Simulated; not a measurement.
# Te2Pd monolayer (2H): modes against uniaxial strain along a, the zigzag direction, with the width clamped

Aim: how do the optical modes of Te2Pd monolayer (2H) shift and split under this strain?

Method: DFT LDA, scalar-relativistic, plane waves, PAW; PAW set soft_1.

This is a report of a sequence of runs, with most program output left out.

**1. Starting point**

The cell holds 3 atoms: 1 Pd and 2 Te. Its edges and angles: a = 3.880 Å, b = 3.880 Å, c = 31.000 Å, α = 90.0°, β = 90.0°, γ = 120.0°. Vacuum lies along c. The height across the vacuum is the one that the program set for its solve, not the one typed.

**2. A rough relaxation first**

The start is far from rest, so a relaxation with loose tolerances brings it close first. The program lengthens the typed cell of 20.0 Å along the normal to 31.0 Å, as its cut-off of the electrostatics needs, and moves no atom.

input.yaml reads:

```yaml
crystal:
  lattice:
    - [3.88, 0.0, 0.0]
    - [-1.94, 3.36018, 0.0]
    - [0.0, 0.0, 20.0]
  atoms:
    - { symbol: Pd, position: [0.333333, 0.666667, 0.5] }
    - { symbol: Te, position: [0.666667, 0.333333, 0.59] }
    - { symbol: Te, position: [0.666667, 0.333333, 0.41] }
  periodic: [true, true, false]
kpoints:
  mp_grid: { grid: [6, 6, 1] }
hamiltonian:
  xc: lda
  pseudopotentials: { kind: paw, paw: { folder: soft_1 }, xc_functional: pbe }
scf:
  occupations: { method: gaussian, width: 0.1 }
output:
  forces: true
  stress: true
  eigenvalues: true
relax:
  adjacent_minimum: "off"
  f_tol: 0.05
  max_steps: 80
  cell: { stress_2d_tol: 0.02 }
```

On the command line:

```console
dft run input.yaml --threads 4 --pin off --max-ram 16384MiB --backend cpu --events-out ev --progress --plain --runs-dir out
```

Elapsed: 25 s, on 4 threads of Arm Neoverse V1, shared host; peak memory 0.66 GiB.

The steps of the relaxation:

| step | energy less that of the first step (eV) | largest force component (eV/Å) | volume (Å³) |
| --- | --- | --- | --- |
| 1 | 0.0000 | 2.0478 | 404.16 |
| 2 | -0.7100 | 0.9414 | 395.58 |
| 3 | -0.7465 | 0.9775 | 385.23 |
| 4 | -0.8290 | 0.0397 | 383.34 |
| 5 | -0.8308 | 0.0127 | 380.56 |
| 6 | -0.8319 | 0.0038 | 376.27 |
| 7 | -0.8318 | 0.0003 | 376.52 |
| 8* | -0.8303 | 0.0006 | 376.52 |

Relaxation steps marked * repeat the geometry before them on a plane-wave basis chosen anew for their cell, so energy and pressure can jump there.

The run keeps the 12 symmetry operations that it works with, so distortions that break them were not tested.

| cell as run | before | after | change |
| --- | --- | --- | --- |
| a (Å) | 3.880 | 3.745 | -3.5 % |
| b (Å) | 3.880 | 3.745 | -3.5 % |

The atoms that moved most (Å, along periodic axes as changes of fractional coordinates times the final cell, across vacuum about the mean position):

| atom | dx | dy | dz | length |
| --- | --- | --- | --- | --- |
| Te2 | 0.000 | 0.000 | -0.243 | 0.243 |
| Te3 | 0.000 | 0.000 | 0.243 | 0.243 |

The relaxed structure:

```cif
data_structure
_symmetry_space_group_name_H-M 'P 1'
_symmetry_Int_Tables_number 1
_cell_length_a 3.7449
_cell_length_b 3.7449
_cell_length_c 31.0000
_cell_angle_alpha 90.000
_cell_angle_beta 90.000
_cell_angle_gamma 120.000
_cell_volume 376.52
loop_
_atom_site_label
_atom_site_type_symbol
_atom_site_fract_x
_atom_site_fract_y
_atom_site_fract_z
_atom_site_occupancy
Pd1 Pd 0.33333 0.66667 0.32258 1
Te2 Te 0.66667 0.33333 0.37281 1
Te3 Te 0.66667 0.33333 0.27235 1
```

Numbers from this step:

```yaml
gap_on_the_k_mesh: 0 eV
area_per_atom: 4.049 Å²
```

The relaxation ends with a largest force component of 5.9e-4 eV/Å.

**3. Relaxation**

Harmonic phonons are second derivatives at a point where the forces vanish, and they are wanted at zero stress, so atoms and cell are relaxed first.

input.yaml reads:

```yaml
crystal:
  lattice:
    - [3.7449485536, 0.0, 0.0]
    - [-1.8724742768, 3.2432205833, 0.0]
    - [0.0, 0.0, 31.0]
  atoms:
    - { symbol: Pd, position: [0.3333333333, 0.6666666667, 0.3225806452] }
    - { symbol: Te, position: [0.6666666667, 0.3333333333, 0.3728108061] }
    - { symbol: Te, position: [0.6666666667, 0.3333333333, 0.2723504842] }
  periodic: [true, true, false]
kpoints:
  mp_grid: { grid: [15, 15, 1] }
hamiltonian:
  xc: lda
  pseudopotentials: { kind: paw, paw: { folder: soft_1 }, xc_functional: pbe }
scf:
  occupations: { method: gaussian, width: 0.1 }
output:
  forces: true
  stress: true
  eigenvalues: true
  write_density: true
  write_potential: true
  elf: true
  volumetric_format: npy
relax:
  adjacent_minimum: "off"
  f_tol: 0.005
  max_steps: 80
  cell: { stress_2d_tol: 0.02 }
```

Run time: 50 s. Hardware: 4 threads; peak memory 0.76 GiB; 3.2 min of CPU time.

Little changed from the start: no atom moved by 0.005 Å and no cell edge by 0.1 %.

This step gave:

* area per atom: 4.052 Å²

ELF in the ac plane at fractional y = 0.333, with atoms of Te within 0.2 Å of it. It is the smooth field of the valence electrons, not physical close to the nuclei.

Ten even steps from '0' (0.00) to '9' (0.68), each cell a mean:
```
00000000000000
00000000000000
00000000000000
00000000000000
00000000000000
00000000000000
00000000000000
00000000000000
00000000000000
00000000000000
00000000000000
00000000000000
00000000000000
20001357888764
74126887545689
54335665333466
43333455545555
74236875211368
41013689999997
00000011222110
00000000000000
00000000000000
00000000000000
00000000000000
```
Columns run along a (3.7 Å), rows up along c (31.0 Å). Atoms in or near the plane, at fractional coordinates: Te at (0.67, 0.37), Te at (0.67, 0.27).

Valence density in the ac plane at fractional y = 0.333, with atoms of Te within 0.2 Å of it. It is the smooth field of the valence electrons, not physical close to the nuclei.

Values in e/Å³, 24 rows by 14 columns, each cell a mean:
```
 0  0  0  0  0  0  0  0  0  0  0  0  0  0
 0  0  0  0  0  0  0  0  0  0  0  0  0  0
 0  0  0  0  0  0  0  0  0  0  0  0  0  0
 0  0  0  0  0  0  0  0  0  0  0  0  0  0
 0  0  0  0  0  0  0  0  0  0  0  0  0  0
 0  0  0  0  0  0  0  0  0  0  0  0  0  0
 0  0  0  0  0  0  0  0  0  0  0  0  0  0
 0  0  0  0  0  0  0  0  0  0  0  0  0  0
 0  0  0  0  0  0  0  0  0  0  0  0  0  0
 0  0  0  0  0  0  0  0  0  0  0  0  0  0
 0  0  0  0  0  0  0  0  0  0  0  0  0  0
 0  0  0  0  0  0  0  0  0  0  0  0  0  0
 0  0  0  0  0  0  0  0  0  0  0  0  0  0
 0  0  0  0  0  0  0  0  0  0  0  0  0  0
 0  0  0  0  0  0  1  2  4  6  5  2  1  0
 0  0  0  0  0  0  1  1  4  5  5  2  1  0
 0  0  0  0  0  0  0  0  1  1  1  1  0  0
 0  0  0  0  0  0  1  3  7 10  9  4  1  1
 0  0  0  0  0  0  0  0  0  0  0  0  0  0
 0  0  0  0  0  0  0  0  0  0  0  0  0  0
 0  0  0  0  0  0  0  0  0  0  0  0  0  0
 0  0  0  0  0  0  0  0  0  0  0  0  0  0
 0  0  0  0  0  0  0  0  0  0  0  0  0  0
 0  0  0  0  0  0  0  0  0  0  0  0  0  0
```
Columns run along a (3.7 Å), rows up along c (31.0 Å). Atoms in or near the plane, at fractional coordinates: Te at (0.67, 0.37), Te at (0.67, 0.27).

Electrostatic potential energy in the ac plane at fractional y = 0.333, with atoms of Te within 0.2 Å of it. With pseudopotentials it is smooth inside the atoms' cores, unlike the true potential.

Values in eV, 24 rows by 14 columns, each cell a mean:
```
  0   0   0   0   0   0   0   0   0   0   0   0   0   0
  0   0   0   0   0   0   0   0   0   0   0   0   0   0
  0   0   0   0   0   0   0   0   0   0   0   0   0   0
  0   0   0   0   0   0   0   0   0   0   0   0   0   0
  0   0   0   0   0   0   0   0   0   0   0   0   0   0
  0   0   0   0   0   0   0   0   0   0   0   0   0   0
  0   0   0   0   0   0   0   0   0   0   0   0   0   0
  0   0   0   0   0   0   0   0   0   0   0   0   0   0
  0   0   0   0   0   0   0   0   0   0   0   0   0   0
  0   0   0   0   0   0   0   0   0   0   0   0   0   0
  0   0   0   0   0   0   0   0   0   0   0   0   0   0
  0   0   0   0   0   0   0   0   0   0   0   0   0   0
  0   0   0   0   0   0   0   0   0   0   0   0   0   0
  0   0   0   0   0  -1  -1  -1  -2  -2  -2  -1  -1  -1
 -4  -2  -1  -2  -3  -8 -17 -22 -18 -15 -16 -21 -20 -12
 -6  -4  -4  -4  -5  -8 -17 -22 -18 -16 -17 -21 -19 -12
 -5  -6  -7  -6  -6  -6  -9 -13 -16 -17 -16 -14 -10  -6
 -6  -3  -2  -2  -5 -11 -25 -28 -16  -9 -11 -25 -28 -17
 -1  -1  -1  -1  -1  -2  -3  -5  -8  -8  -8  -6  -4  -2
  0   0   0   0   0   0   0   0   0   0   0   0   0   0
  0   0   0   0   0   0   0   0   0   0   0   0   0   0
  0   0   0   0   0   0   0   0   0   0   0   0   0   0
  0   0   0   0   0   0   0   0   0   0   0   0   0   0
  0   0   0   0   0   0   0   0   0   0   0   0   0   0
```
Columns run along a (3.7 Å; values clipped at the 3rd and 97th percentile), rows up along c (31.0 Å). Atoms in or near the plane, at fractional coordinates: Te at (0.67, 0.37), Te at (0.67, 0.27).

**4. Tight relaxation**

Phonons need small forces and stress, so the relaxation is finished with tight tolerances on 15×15×1 k points.

input.yaml, the sections that differ from step 3:

```yaml
crystal:
  lattice:
    - [3.7464627595, 0.0, 0.0]
    - [-1.8732313797, 3.244531924, 0.0]
    - [0.0, 0.0, 31.0]
  atoms:
    - { symbol: Pd, position: [0.3333333333, 0.6666666667, 0.3225806452] }
    - { symbol: Te, position: [0.6666666667, 0.3333333333, 0.3727144473] }
    - { symbol: Te, position: [0.6666666667, 0.3333333333, 0.272446843] }
  periodic: [true, true, false]
scf:
  occupations: { method: methfessel_paxton, width: 0.2 }
relax:
  adjacent_minimum: "off"
  f_tol: 0.001
  max_steps: 60
  cell: { stress_2d_tol: 0.002 }
# kpoints, hamiltonian, output: as in step 3
```

The job ended after 68 s (4 threads; peak memory 0.77 GiB).

Step by step:

| step | energy less that of the first step (eV) | largest force component (eV/Å) | volume (Å³) |
| --- | --- | --- | --- |
| 1 | 0.0000 | 0.0098 | 376.82 |
| 2 | 0.0000 | 0.0165 | 377.20 |
| 3 | 0.0000 | 0.0027 | 377.31 |
| 4 | 0.0000 | 0.0005 | 377.51 |
| 5 | 0.0000 | 0.0000 | 377.61 |
| 6* | 0.0000 | 0.0000 | 377.61 |

Relaxation steps marked * repeat the geometry before them on a plane-wave basis chosen anew for their cell, so energy and pressure can jump there.

Forces are held to the 12 operations that the run works with; a distortion that breaks them can't arise in this run.

| cell as run | before | after | change |
| --- | --- | --- | --- |
| a (Å) | 3.746 | 3.750 | +0.1 % |
| b (Å) | 3.746 | 3.750 | +0.1 % |

Final coordinates:

```cif
data_structure
_symmetry_space_group_name_H-M 'P 1'
_symmetry_Int_Tables_number 1
_cell_length_a 3.7504
_cell_length_b 3.7504
_cell_length_c 31.0000
_cell_angle_alpha 90.000
_cell_angle_beta 90.000
_cell_angle_gamma 120.000
_cell_volume 377.61
loop_
_atom_site_label
_atom_site_type_symbol
_atom_site_fract_x
_atom_site_fract_y
_atom_site_fract_z
_atom_site_occupancy
Pd1 Pd 0.33333 0.66667 0.32258 1
Te2 Te 0.66667 0.33333 0.37261 1
Te3 Te 0.66667 0.33333 0.27255 1
```

This step gave:

| Item | Value |
| --- | --- |
| area per atom | 4.06 Å² |

ELF in the ac plane at fractional y = 0.333, with atoms of Te within 0.2 Å of it. It is the smooth field of the valence electrons, not physical close to the nuclei.

Ten even steps from '_' (0.00) to '@' (0.68), each cell a mean:
```
____________________________
____________________________
____________________________
____________________________
____________________________
____________________________
____________________________
____________________________
____________________________
____________________________
____________________________
____________________________
____________________________
::______..--++##%%%%%%##**==
##==..::**%%%%##++==++**%%@@
++==----++****++------==****
==--------==++++++==++++++++
##==::--**%%##++::..::--**%%
==..__..--**%%@@@@@@@@@@@@##
____________....::::::....__
____________________________
____________________________
____________________________
____________________________
```
Columns run along a (3.8 Å), rows up along c (31.0 Å). Atoms in or near the plane, at fractional coordinates: Te at (0.67, 0.37), Te at (0.67, 0.27).

Electrostatic potential energy in the ac plane at fractional y = 0.333, with atoms of Te within 0.2 Å of it. With pseudopotentials it is smooth inside the atoms' cores, unlike the true potential.

Ten even steps from '0' (-28 eV) to '9' (0 eV), each cell a mean:
```
99999999999999
99999999999999
99999999999999
99999999999999
99999999999999
99999999999999
99999999999999
99999999999999
99999999999999
99999999999999
99999999999999
99999999999999
99999999999999
99999999999999
89998732344235
88888742344235
87778765434567
78998610465104
99999988777789
99999999999999
99999999999999
99999999999999
99999999999999
99999999999999
```
Columns run along a (3.8 Å; values clipped at the 3rd and 97th percentile), rows up along c (31.0 Å). Atoms in or near the plane, at fractional coordinates: Te at (0.67, 0.37), Te at (0.67, 0.27).

Valence density in the ac plane at fractional y = 0.333, with atoms of Te within 0.2 Å of it. It is the smooth field of the valence electrons, not physical close to the nuclei.

Ten steps, logarithmic in the rise over the least value, from '0' (0 e/Å³) to '9' (10 e/Å³), each cell a mean:
```
00000000000000
00000000000000
00000000000000
00000000000000
00000000000000
00000000000000
00000000000000
00000000000000
00000000000000
00000000000000
00000000000000
00000000000000
00000000000000
00000000011000
21111246888643
22222345788643
22332233454432
21112347999753
00000112222211
00000000000000
00000000000000
00000000000000
00000000000000
00000000000000
```
Columns run along a (3.8 Å), rows up along c (31.0 Å). Atoms in or near the plane, at fractional coordinates: Te at (0.67, 0.37), Te at (0.67, 0.27).

The largest force component left is 0.036 meV/Å, within the tolerances set.

**5. Zone-centre response at rest**

The force constants come from the linear response of the density to a displacement.

The modes at rest are the reference of the series.

input.yaml, the sections that differ from step 4:

```yaml
crystal:
  lattice:
    - [3.7503792358, 0.0, 0.0]
    - [-1.8751896179, 3.2479236921, 0.0]
    - [0.0, 0.0, 31.0]
  atoms:
    - { symbol: Pd, position: [0.3333333333, 0.6666666667, 0.3225806452] }
    - { symbol: Te, position: [0.6666666667, 0.3333333333, 0.3726084385] }
    - { symbol: Te, position: [0.6666666667, 0.3333333333, 0.2725528518] }
  periodic: [true, true, false]
output:
  eigenvalues: true
phonons:
  method: dfpt
# kpoints, hamiltonian, scf: as in step 4
# relax: removed
```

Run time: 3.4 min. Hardware: 4 threads; peak memory 2.2 GiB; 13 min of CPU time.

This step gave:

* sum-rule residual before enforcement: 3.25e-5 eV/Å²
* point group: -6m2
* highest optical mode at the zone centre (no LO-TO term): 158.5 cm⁻¹
* lowest optical zone-centre mode: 97.62 cm⁻¹

Patterns of degenerate modes are one choice out of their space. The modes at Γ (shares of kinetic energy by element, %):

| mode | frequency (cm⁻¹) | symmetry | Pd % | Te % |
| --- | --- | --- | --- | --- |
| 1 | 0.0 | acoustic | 29 | 71 |
| 2 | 0.0 | acoustic | 29 | 71 |
| 3 | 0.0 | acoustic | 29 | 71 |
| 4 | 97.6 | E'' | 0 | 100 |
| 5 | 97.6 | E'' | 0 | 100 |
| 6 | 149.3 | A1' | 0 | 100 |
| 7 | 157.3 | A2'' | 71 | 29 |
| 8 | 158.5 | E' | 71 | 29 |
| 9 | 158.5 | E' | 71 | 29 |

Displacements in mode 4 (97.6 cm⁻¹), the largest set to 1:
```
Pd1  0.00  0.00  0.00
Te2 -0.27  1.00  0.00
Te3  0.27 -1.00  0.00
```

Displacements in mode 8 (158.5 cm⁻¹), the largest set to 1:
```
Pd1  0.00  1.00  0.00
Te2  0.00 -0.42  0.00
Te3  0.00 -0.42  0.00
```

Before it was imposed, the acoustic sum rule was missed by 3.3e-5 eV/Å². Small misses are needed for a sound result but don't prove that mesh and cutoff are converged. The lowest optical mode is real, 97.6 cm⁻¹.

**6. A member of the series: uniaxial strain of +5 % along a, the zigzag direction, with the width clamped**

The cell takes a uniaxial strain of +5 % along a, the zigzag direction, with the width clamped. The cell is held, and the atoms relax in it.

input.yaml, the sections that differ from step 5:

```yaml
crystal:
  lattice:
    - [3.9378981978, 0.0, 0.0]
    - [-1.9689490989, 3.2479236921, 0.0]
    - [0.0, 0.0, 31.0]
  atoms:
    - { symbol: Pd, position: [0.3282097917, 0.6564195834, 0.3225806452] }
    - { symbol: Te, position: [0.6692284375, 0.338456875, 0.3709544851] }
    - { symbol: Te, position: [0.6692284375, 0.338456875, 0.2742068052] }
  periodic: [true, true, false]
output:
  forces: true
  stress: true
  eigenvalues: true
relax:
  adjacent_minimum: "off"
  f_tol: 0.001
  max_steps: 60
# kpoints, hamiltonian, scf: as in step 5
# phonons: removed
```

Run time: 1.8 min. Hardware: 4 threads; peak memory 1 GiB; 7 min of CPU time.

Step by step:

| step | energy less that of the first step (eV) | largest force component (eV/Å) |
| --- | --- | --- |
| 1 | 0.0000 | 0.1255 |
| 2 | 0.0027 | 0.2236 |
| 3 | -0.0020 | 0.0197 |
| 4 | -0.0020 | 0.0016 |
| 5 | -0.0020 | 0.0000 |

Relaxation step 2 was tried and not accepted.

The run keeps the 4 symmetry operations that it works with, so distortions that break them were not tested.

The atoms that moved most (Å):

| atom | dx | dy | dz | length |
| --- | --- | --- | --- | --- |
| Te2 | 0.000 | 0.004 | -0.013 | 0.014 |
| Te3 | 0.000 | 0.004 | 0.013 | 0.014 |
| Pd1 | 0.000 | -0.007 | 0.000 | 0.007 |

The relaxed structure:

```xyz
3
Lattice="3.9379 0.0000 0.0000 -1.9689 3.2479 0.0000 0.0000 0.0000 31.0000" Properties=species:S:1:pos:R:3
Pd    0.0000    2.1246   10.0000
Te    1.9689    1.1030   11.4865
Te    1.9689    1.1030    8.5135
```

Numbers from this step:

```yaml
area_per_atom: 4.263 Å²
```

The largest force component left is 0.0079 meV/Å.

**7. Zone-centre modes of the member: uniaxial strain of +5 % along a, the zigzag direction, with the width clamped**

The zone-centre modes follow for uniaxial strain of +5 % along a, the zigzag direction, with the width clamped.

input.yaml, the sections that differ from step 6:

```yaml
crystal:
  lattice:
    - [3.9378981978, 0.0, 0.0]
    - [-1.9689490989, 3.2479236921, 0.0]
    - [0.0, 0.0, 31.0]
  atoms:
    - { symbol: Pd, position: [0.3270707931, 0.6541415862, 0.3225806452] }
    - { symbol: Te, position: [0.6697979368, 0.3395958736, 0.3705316101] }
    - { symbol: Te, position: [0.6697979368, 0.3395958736, 0.2746296802] }
  periodic: [true, true, false]
output:
  eigenvalues: true
phonons:
  method: dfpt
# kpoints, hamiltonian, scf: as in step 6
# relax: removed
```

Elapsed: 5.3 min, on 4 threads; peak memory 2.4 GiB.

This step gave:

* sum-rule residual before enforcement: 6.70e-5 eV/Å²
* point group: mm2
* highest optical mode at the zone centre (no LO-TO term): 158 cm⁻¹
* lowest optical zone-centre mode: 95.83 cm⁻¹

Patterns of degenerate modes are one choice out of their space. Modes at Γ, with each element's share of the kinetic energy:

| mode | frequency (cm⁻¹) | symmetry | Pd % | Te % |
| --- | --- | --- | --- | --- |
| 1 | 0.0 | acoustic | 29 | 71 |
| 2 | 0.0 | acoustic | 29 | 71 |
| 3 | 0.0 | acoustic | 29 | 71 |
| 4 | 95.8 | B1 | 0 | 100 |
| 5 | 98.5 | A2 | 0 | 100 |
| 6 | 145.6 | A1 | 1 | 99 |
| 7 | 147.9 | B1 | 70 | 30 |
| 8 | 154.9 | A1 | 70 | 30 |
| 9 | 158.0 | B2 | 71 | 29 |

The lowest optical mode is real, 95.8 cm⁻¹, and the highest lies at 158.0 cm⁻¹.

(Part 1 of 2 ends here.)

[Logs are printed without paths, hosts, clocks, repeated set-up lines and the standing remarks that a program may print on its own settings, such as how far it seeks lower states.]

[Hosts, paths, dates, database ids (printed as entryN), source tags and the programs' standing remarks are cut or masked in the printed files.]
